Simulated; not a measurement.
# Metal on semiconductor: SiC/AlN/TiC, part 4 of 5

Aim: where the metal's Fermi level sits in the semiconductor's gap in SiC/AlN/TiC, and what the stack passes. The semiconductor is SiC zinc blende(111), undoped, with its far face capped by hydrogen, and the metal is TiC rock salt(111), with AlN wurtzite(0001) between them (whole bilayers). After relaxation the nearest pair at the metal is C–Al at 1.98 Å, along the normal. The common net has a side of 3.13 Å, which strains the semiconductor by +1.1 %, the layer between by +0.0 % and the metal by +2.2 %, against typed lattice constants near PBE's. The first steps treat the bulk crystals alone.

PBE DFT, plane waves, PAW files (the session's first sound run).

So far, channels of the lower lead: step 5 (the contact's transmission, atomic planes in the barrier 4 …) 0.0278.

### 6. T(E) from the semiconductor into the metal, atomic planes in the barrier 8, gap between the electrodes 12.08 Å

Level of this step: PBE DFT, plane waves, PAW files; ballistic transmission by layer matching between semi-infinite leads.

System of this step: SiC/AlN/TiC. The cell holds 37 atoms: 14 C, 7 Si, 4 N, 4 Al, 7 Ti and 1 H. Its edges and angles: a = 3.130 Å, b = 3.130 Å, c = 58.879 Å, α = 90.0°, β = 90.0°, γ = 120.0°. Regions: left electrode, 14 atoms (7 C and 7 Si); barrier, 8 atoms (4 N and 4 Al); right electrode, 14 atoms (7 C and 7 Ti). Vacuum lies along c.

A thicker layer between them.

input.yaml

```yaml
crystal:
  lattice:
    - [3.13, 0.0, 0.0]
    - [-1.565, 2.7106595138, 0.0]
    - [0.0, 0.0, 58.8793404443]
  atoms:
    - { symbol: C, position: [0.66666667, 0.33333333, 0.1375694758] }
    - { symbol: Si, position: [0.0, 0.0, 0.1481915908] }
    - { symbol: C, position: [0.0, 0.0, 0.1804275738] }
    - { symbol: Si, position: [0.33333333, 0.66666667, 0.1910496889] }
    - { symbol: C, position: [0.33333333, 0.66666667, 0.2232856719] }
    - { symbol: Si, position: [0.66666667, 0.33333333, 0.2339077869] }
    - { symbol: C, position: [0.66666667, 0.33333333, 0.2661437699] }
    - { symbol: Si, position: [0.0, 0.0, 0.2767658849] }
    - { symbol: C, position: [0.0, 0.0, 0.3090018679] }
    - { symbol: Si, position: [0.33333333, 0.66666667, 0.319623983] }
    - { symbol: C, position: [0.33333333, 0.66666667, 0.351859966] }
    - { symbol: Si, position: [0.66666667, 0.33333333, 0.362482081] }
    - { symbol: C, position: [0.66666667, 0.33333333, 0.3949959763] }
    - { symbol: Si, position: [0.0, 0.0, 0.4048359272] }
    - { symbol: "N", position: [0.0, 0.0, 0.4355773175] }
    - { symbol: Al, position: [0.33333333, 0.66666667, 0.4470014682] }
    - { symbol: "N", position: [0.33333333, 0.66666667, 0.4786371512] }
    - { symbol: Al, position: [0.0, 0.0, 0.4901103053] }
    - { symbol: "N", position: [0.0, 0.0, 0.5217502495] }
    - { symbol: Al, position: [0.33333333, 0.66666667, 0.5332044108] }
    - { symbol: "N", position: [0.33333333, 0.66666667, 0.5648821286] }
    - { symbol: Al, position: [0.0, 0.0, 0.5764698535] }
    - { symbol: C, position: [0.0, 0.0, 0.6100789962] }
    - { symbol: Ti, position: [0.33333333, 0.66666667, 0.627318634] }
    - { symbol: C, position: [0.66666667, 0.33333333, 0.6503541097] }
    - { symbol: Ti, position: [0.0, 0.0, 0.6713321724] }
    - { symbol: C, position: [0.33333333, 0.66666667, 0.692310235] }
    - { symbol: Ti, position: [0.66666667, 0.33333333, 0.7132882976] }
    - { symbol: C, position: [0.0, 0.0, 0.7342663603] }
    - { symbol: Ti, position: [0.33333333, 0.66666667, 0.7552444229] }
    - { symbol: C, position: [0.66666667, 0.33333333, 0.7762224855] }
    - { symbol: Ti, position: [0.0, 0.0, 0.7972005482] }
    - { symbol: C, position: [0.33333333, 0.66666667, 0.8181786108] }
    - { symbol: Ti, position: [0.66666667, 0.33333333, 0.8391566734] }
    - { symbol: C, position: [0.0, 0.0, 0.8601347361] }
    - { symbol: Ti, position: [0.33333333, 0.66666667, 0.8811127987] }
    - { symbol: H, position: [0.66666667, 0.33333333, 0.1188872013] }
kpoints:
  mp_grid: { grid: [12, 12, 1] }
scf:
  occupations: { method: fermi_dirac, width: 0.1 }
  max_iter: 150
hamiltonian:
  xc: pbe
efield:
  axis: 3
  dipole_correction: true
output:
  transmission:
    kmesh: [18, 18]
    e_range: [-2.5, 2.5]
    de: 0.05
    leads: [[5, 7], [29, 31]]
  dos: { projected: true, e_range: [-6, 5], de: 0.05 }
  write_potential: true
  write_density: true
  volumetric_format: npy
```

The run is started by

```bash
$ dft run input.yaml --threads 4 --pin off --max-ram 16384MiB --backend cpu --events-out ev --progress --plain --runs-dir out
```

Numbers of over 12 decimals in the logs are rounded to 6 here.

Log:

```text
[...]
Crystal: 37 atoms, lattice volume = 499.554 Å³
Basis set: ecut = 420 eV, 9665 PW (Γ)
Bands: 138, of which v1, the nominal top of the filled ones, is band 101 counted from 1 (100 counted from 0)
Symmetry: 6 space group operations
[...]
k-points: 19 of 144 (time reversal used)
[...]
SCF iter   1: F=—  HF=-29184.488825 eV  |F-HF|=—  |Δ(HF+E_count)|=         —  Δρ=5.65e-3  dr2=1.13e1  ethr=1.77e-3  p=-0.055 e·Å  D=-1.99e-2 V/Å  ΔV_dip=1.17 eV  dr2_dipole=8.37e0  V_vac-E_F(+/−)=4.36/3.19 eV  ⟨swp⟩=9.9  Hψ=14219  notcnv=0  defer=126
[...]
SCF iter  32: F=-29184.255111 eV  HF=-29184.255111 eV  |F-HF|=2.72e-8  |Δ(HF+E_count)|=   1.99e-8  Δρ=1.15e-6  dr2=3.03e-8  ethr=4.98e-11  p=-0.080 e·Å  D=-2.91e-2 V/Å  ΔV_dip=1.72 eV  dr2_dipole=6.13e-9  V_vac-E_F(+/−)=4.48/2.79 eV  ⟨swp⟩=23.7  Hψ=18418  notcnv=0
[...]
SCF 1 converged in 32 iterations: F = -29184.255111 eV  dr2 = 3.03e-8
[...]
transmission: 193 of 1887 steps passed
transmission: 381 of 1887 steps passed
[...]
transmission: 1887 of 1887 steps passed
[...]
SCF converged after 32 iterations
Free energy (F): -29184.255111 eV
[...]
Internal energy: -29183.965022 eV  (E = F + TS)
E sigma→0 (E₀):  -29184.110067 eV
Entropy (-TS):   -0.290089 eV (-7.840 meV/atom)
Fermi energy:    8.201389 eV
Dipole field:    D = -0.029199 V/Å  (p = -0.080611 e·Å, saw-weighted, corrected)
Work function:   Φ+ = 4.4789 eV (in doubt: plateau slope 1.8e-1 eV/Å)   Φ− = 2.7879 eV
[...]
--- Band table (eV; the first three rows and the last of 19) ---
  k-point 0: bands = [... 97 lower, 8.1287, 8.7339, 8.7815, 8.7815, 9.2032, 9.2032, 9.3517, 9.3517, ... 33 higher]
  k-point 1: bands = [... 97 lower, 8.0737, 8.2170, 8.6166, 8.6801, 8.8621, 8.9950, 9.1721, 9.4186, ... 33 higher]
  k-point 2: bands = [... 97 lower, 7.6404, 7.9344, 8.1947, 8.2648, 8.5895, 8.9537, 9.2383, 9.2415, ... 33 higher]
  k-point 18: bands = [... 97 lower, 6.2430, 6.8650, 7.6291, 8.1363, 8.5285, 9.9348, 10.1863, 10.3377, ... 33 higher]
--- Transmission ---
  basis      : 73 plane waves across, 51 finite elements along
  points     : 37, standing for a mesh of 18 x 18
[...]
channels       : 2.777778e-2 a spin
[...]
slowest decay  : 0.0755 /Å at (0.4444, 0.0556)
[...]
channels       : 3.981481e-1 a spin
[...]
slowest decay  : 0.0010 /Å at (0.1667, 0.0000)
  junction   : crystal 0 to crystal 1, 16.93 to 44.38 Å
    transmission   : 0.000000e0 a spin
[...]
```

Run time: 4.1 min. Hardware: 4 threads of Arm Neoverse V2, shared host; peak memory 2.6 GiB; 16 min of CPU time.

Numbers from this step:

```yaml
free_energy: -29184.2551 eV
fermi_energy: 8.201 eV
potential_step_in_the_lower_lead: 124.8 meV
potential_step_in_the_upper_lead: 13.3 meV
```

One spin. Table of transmission, zone mean by energy, zero at the Fermi level:

```tsv
energy (eV)	transmission, zone mean
-2.400	0.00312
-2.350	0.0103
-2.200	0.00390
-2.000	4.8e-4
-1.800	1.3e-4
-1.600	3.4e-5
-1.400	0
-1.200	0
-1.000	0
-0.800	0
-0.600	0
-0.400	0
-0.200	0
0.000	0
0.200	1.5e-4
0.400	1.4e-4
0.600	1.8e-4
0.800	2.5e-4
1.000	3.4e-4
1.200	4.7e-4
1.400	7.0e-4
1.600	0.00111
1.800	0.00180
2.000	0.00301
2.200	0.00590
2.300	0.0109
2.400	0.00559
```

One spin. Open channels, zone mean against energy, zero at the Fermi level:

```tsv
energy (eV)	lower lead	upper lead
-2.400	0.843	1.94
-2.200	0.620	2.19
-2.000	0.435	1.99
-1.800	0.269	1.82
-1.600	0.120	1.68
-1.400	0	1.41
-1.200	0	1.26
-1.000	0	1.07
-0.800	0	0.926
-0.600	0	0.759
-0.400	0	0.574
-0.200	0	0.333
0.000	0.0278	0.398
0.200	0.0648	0.426
0.400	0.120	0.574
0.600	0.176	0.648
0.800	0.213	0.864
1.000	0.306	0.985
1.200	0.343	1.11
1.400	0.398	1.15
1.600	0.491	1.26
1.800	0.528	1.39
2.000	0.602	1.38
2.200	0.713	1.64
2.400	0.824	1.75
```

Projected DOS an atom over height of the atomic layer and energy from the Fermi level. Layers: H C Si C Si C Si C Si C Si C Si C Si N Al N Al N Al N Al C Ti C Ti C Ti C Ti C Ti C Ti C Ti; projections on atoms miss part of the total, and the computed bands can run out at the top of the range; a column is the mean of 3 neighbouring layers, the last of those left over.

Values in states/eV, 22 rows by 13 columns, each cell a mean:
```
0.12 0.10 0.09 0.08 0.13 0.09 0.19 0.15 0.25 0.23 0.29 0.25 0.32
0.25 0.25 0.30 0.24 0.27 0.14 0.28 0.15 0.36 0.32 0.44 0.38 0.70
0.31 0.33 0.37 0.30 0.39 0.30 0.55 0.23 2.41 1.36 1.95 1.15 0.80
0.22 0.31 0.40 0.30 0.29 0.19 0.19 0.07 1.14 0.77 1.15 0.87 0.56
0.17 0.13 0.19 0.23 0.36 0.46 0.26 0.09 1.74 1.04 1.85 1.10 1.60
0.13 0.16 0.19 0.18 0.29 0.31 0.11 0.08 0.87 0.58 0.96 0.76 2.16
0.04 0.10 0.10 0.12 0.15 0.13 0.02 0.07 0.58 0.45 0.76 0.42 2.66
0.02 0.08 0.09 0.10 0.16 0.08 0.01 0.05 0.32 0.33 0.53 0.25 1.83
0.01 0.04 0.06 0.05 0.10 0.04 0.00 0.05 0.17 0.22 0.29 0.21 1.02
0.00 0.01 0.02 0.03 0.07 0.03 0.00 0.25 0.34 0.18 0.16 0.21 2.30
0.00 0.00 0.00 0.02 0.04 0.01 0.01 0.48 0.37 0.17 0.18 0.28 2.53
0.00 0.00 0.00 0.00 0.00 0.00 0.00 0.22 0.31 0.27 0.25 0.17 0.25
0.01 0.01 0.00 0.00 0.00 0.00 0.01 0.50 0.62 0.48 0.44 0.33 0.37
0.13 0.14 0.08 0.05 0.00 0.00 0.03 0.52 0.88 0.67 0.75 0.58 0.55
0.21 0.39 0.26 0.27 0.04 0.01 0.07 0.72 1.01 1.31 1.22 1.24 0.83
0.32 0.65 0.42 0.51 0.13 0.05 0.31 0.79 0.92 1.11 1.09 1.20 0.69
0.36 0.64 0.41 0.66 0.30 0.20 0.67 0.60 0.47 0.55 0.48 0.59 0.33
0.33 0.63 0.49 0.64 0.46 0.53 0.69 0.53 0.53 0.71 0.51 0.78 0.38
0.33 0.65 0.50 0.58 0.45 0.76 0.53 0.38 0.30 0.47 0.45 0.55 0.33
0.32 0.58 0.47 0.60 0.50 0.83 0.33 0.30 0.16 0.25 0.23 0.30 0.15
0.33 0.42 0.34 0.50 0.41 0.81 0.29 0.34 0.07 0.11 0.14 0.13 0.06
0.37 0.32 0.34 0.40 0.43 0.70 0.31 0.32 0.02 0.01 0.01 0.01 0.00
```
Columns: height of the atomic layer (Å) from 7.94 to 51.9 (not evenly spaced); rows upwards: energy from the Fermi level (eV) from -6 to 5.

The semiconductor's channels close between -1.50 and -0.15 eV. In the worse lead the potential repeats within 125 meV, which the program flags as too much for a lead, so a field runs through the lead, as a polar stacking gives, or the lead is short. At one or more of this run's solves the program warned of density in the dipole ramp over its bound, where dipole, forces and levels can be off.

### 7. The contact's transmission, atomic planes in the barrier 12, gap between the electrodes 17.16 Å

System of this step: SiC/AlN/TiC. The cell holds 41 atoms: 14 C, 7 Si, 6 N, 6 Al, 7 Ti and 1 H. Its edges and angles: a = 3.130 Å, b = 3.130 Å, c = 63.957 Å, α = 90.0°, β = 90.0°, γ = 120.0°. Regions: left electrode, 14 atoms (7 C and 7 Si); barrier, 12 atoms (6 N and 6 Al); right electrode, 14 atoms (7 C and 7 Ti). Vacuum lies along c.

A thicker layer between them.

input.yaml

```yaml
crystal:
  lattice:
    - [3.13, 0.0, 0.0]
    - [-1.565, 2.7106595138, 0.0]
    - [0.0, 0.0, 63.9573878273]
  atoms:
    - { symbol: C, position: [0.66666667, 0.33333333, 0.1266468234] }
    - { symbol: Si, position: [0.0, 0.0, 0.1364255706] }
    - { symbol: C, position: [0.0, 0.0, 0.1661021018] }
    - { symbol: Si, position: [0.33333333, 0.66666667, 0.175880849] }
    - { symbol: C, position: [0.33333333, 0.66666667, 0.2055573803] }
    - { symbol: Si, position: [0.66666667, 0.33333333, 0.2153361275] }
    - { symbol: C, position: [0.66666667, 0.33333333, 0.2450126587] }
    - { symbol: Si, position: [0.0, 0.0, 0.2547914059] }
    - { symbol: C, position: [0.0, 0.0, 0.2844679371] }
    - { symbol: Si, position: [0.33333333, 0.66666667, 0.2942466843] }
    - { symbol: C, position: [0.33333333, 0.66666667, 0.3239232156] }
    - { symbol: Si, position: [0.66666667, 0.33333333, 0.3337019628] }
    - { symbol: C, position: [0.66666667, 0.33333333, 0.3636343408] }
    - { symbol: Si, position: [0.0, 0.0, 0.3726930256] }
    - { symbol: "N", position: [0.0, 0.0, 0.4009936309] }
    - { symbol: Al, position: [0.33333333, 0.66666667, 0.4115107342] }
    - { symbol: "N", position: [0.33333333, 0.66666667, 0.4406346277] }
    - { symbol: Al, position: [0.0, 0.0, 0.4511968437] }
    - { symbol: "N", position: [0.0, 0.0, 0.48032466] }
    - { symbol: Al, position: [0.33333333, 0.66666667, 0.4908693913] }
    - { symbol: "N", position: [0.33333333, 0.66666667, 0.5200319821] }
    - { symbol: Al, position: [0.0, 0.0, 0.530594198] }
    - { symbol: "N", position: [0.0, 0.0, 0.5597220144] }
    - { symbol: Al, position: [0.33333333, 0.66666667, 0.5702667456] }
    - { symbol: "N", position: [0.33333333, 0.66666667, 0.5994293364] }
    - { symbol: Al, position: [0.0, 0.0, 0.6100970266] }
    - { symbol: C, position: [0.0, 0.0, 0.6410376923] }
    - { symbol: Ti, position: [0.33333333, 0.66666667, 0.6569085485] }
    - { symbol: C, position: [0.66666667, 0.33333333, 0.6781150684] }
    - { symbol: Ti, position: [0.0, 0.0, 0.6974275283] }
    - { symbol: C, position: [0.33333333, 0.66666667, 0.7167399883] }
    - { symbol: Ti, position: [0.66666667, 0.33333333, 0.7360524483] }
    - { symbol: C, position: [0.0, 0.0, 0.7553649082] }
    - { symbol: Ti, position: [0.33333333, 0.66666667, 0.7746773682] }
    - { symbol: C, position: [0.66666667, 0.33333333, 0.7939898281] }
    - { symbol: Ti, position: [0.0, 0.0, 0.8133022881] }
    - { symbol: C, position: [0.33333333, 0.66666667, 0.8326147481] }
    - { symbol: Ti, position: [0.66666667, 0.33333333, 0.851927208] }
    - { symbol: C, position: [0.0, 0.0, 0.871239668] }
    - { symbol: Ti, position: [0.33333333, 0.66666667, 0.8905521279] }
    - { symbol: H, position: [0.66666667, 0.33333333, 0.1094478721] }
kpoints:
  mp_grid: { grid: [12, 12, 1] }
scf:
  occupations: { method: fermi_dirac, width: 0.1 }
  max_iter: 150
hamiltonian:
  xc: pbe
efield:
  axis: 3
  dipole_correction: true
output:
  transmission:
    kmesh: [18, 18]
    e_range: [-2.5, 2.5]
    de: 0.05
    leads: [[5, 7], [33, 35]]
  dos: { projected: true, e_range: [-6, 5], de: 0.05 }
  write_potential: true
  write_density: true
  volumetric_format: npy
```

Log:

```text
[...]
Crystal: 41 atoms, lattice volume = 542.638 Å³
Basis set: ecut = 420 eV, 10521 PW (Γ)
Bands: 150, of which v1, the nominal top of the filled ones, is band 109 counted from 1 (108 counted from 0)
Symmetry: 6 space group operations
[...]
k-points: 19 of 144 (time reversal used)
[...]
points     : 37, standing for a mesh of 18 x 18
[...]
channels       : 2.777778e-2 a spin
[...]
slowest decay  : 0.0761 /Å at (0.4444, 0.0556)
[...]
channels       : 4.166667e-1 a spin
[...]
slowest decay  : 0.0658 /Å at (0.1111, 0.0556)
  junction   : crystal 0 to crystal 1, 16.93 to 49.46 Å
    transmission   : 0.000000e0 a spin
[...]
[key lines of the parts left out:]
SCF converged after 23 iterations
Free energy (F): -31032.662756 eV
Fermi energy:    8.290120 eV
Dipole field:    D = -0.026537 V/Å  (p = -0.079579 e·Å, saw-weighted, corrected)
Work function:   Φ+ = 4.4328 eV (in doubt: plateau slope 3.6e-1 eV/Å)   Φ− = 2.7952 eV
```

Run time: 4.4 min. Hardware: 4 threads; peak memory 3 GiB.

One spin. Transmission, zone mean against energy, zero at the Fermi level:

```tsv
energy (eV)	transmission, zone mean
-2.400	4.3e-4
-2.300	7.0e-4
-2.200	8.5e-5
-2.000	5.9e-5
-1.800	2.4e-5
-1.600	3.5e-6
-1.400	0
-1.200	0
-1.000	0
-0.800	0
-0.600	0
-0.400	0
-0.200	0
0.000	0
0.200	7.4e-7
0.400	3.7e-7
0.600	4.6e-7
0.800	5.5e-7
1.000	7.4e-7
1.200	1.1e-6
1.400	2.0e-6
1.600	5.8e-6
1.800	8.6e-4
1.950	0.00454
2.000	0.00148
2.100	0.00534
2.200	0.00289
2.250	0.00386
2.400	0.00594
2.450	0.00601
```

The semiconductor's channels close between -1.50 and -0.10 eV. In the worse lead the potential repeats within 124 meV, which the program flags as too much for a lead, so a field runs through the lead, as a polar stacking gives, or the lead is short. At one or more of this run's solves the program warned of density in the dipole ramp over its bound, where dipole, forces and levels can be off.

### 8. Comparing the runs

Times are for 4 threads of Arm Neoverse V2, shared host. The series side by side:

```tsv
no.	gap between the electrodes (Å)	potential step in the lower lead (meV)	time	memory (GiB)
1	7.01	120.8	2.9 min	2.2
2	12.08	124.8	4.1 min	2.6
3	17.16	124.2	4.4 min	3.0
```

The runs together. Transmission, zone mean against energy, zero at the Fermi level:

```tsv
energy (eV)	7.01	12.08	17.16
-2.450	0.0597	0.00276	5.6e-4
-2.400	0.0332	0.00312	4.3e-4
-2.350	0.0305	0.0103	4.6e-4
-2.200	0.0159	0.00390	8.5e-5
-2.000	0.00748	4.8e-4	5.9e-5
-1.800	0.00249	1.3e-4	2.4e-5
-1.600	5.7e-4	3.4e-5	3.5e-6
-1.400	0	0	0
-1.200	0	0	0
-1.000	0	0	0
-0.800	0	0	0
-0.600	0	0	0
-0.400	0	0	0
-0.200	0	0	0
0.000	0	0	0
0.100	0.00871	0.00129	5.1e-6
0.200	0.00321	1.5e-4	7.4e-7
0.400	0.00405	1.4e-4	3.7e-7
0.600	0.00481	1.8e-4	4.6e-7
0.800	0.00701	2.5e-4	5.5e-7
1.000	0.0101	3.4e-4	7.4e-7
1.200	0.0126	4.7e-4	1.1e-6
1.400	0.0167	7.0e-4	2.0e-6
1.600	0.0228	0.00111	5.8e-6
1.800	0.0291	0.00180	8.6e-4
2.000	0.0360	0.00301	0.00148
2.100	0.0393	0.00411	0.00534
2.200	0.0421	0.00590	0.00289
2.300	0.0474	0.0109	0.00305
2.400	0.0533	0.00559	0.00594
2.450	0.0534	0.00752	0.00601
```

(Continued in part 5 of 5.)

[Logs are printed without paths, hosts, clocks, repeated set-up lines and the standing remarks that a program may print on its own settings, such as how far it seeks lower states.]

[Hosts, paths, dates, database ids (printed as entryN), source tags and the programs' standing remarks are cut or masked in the printed files.]
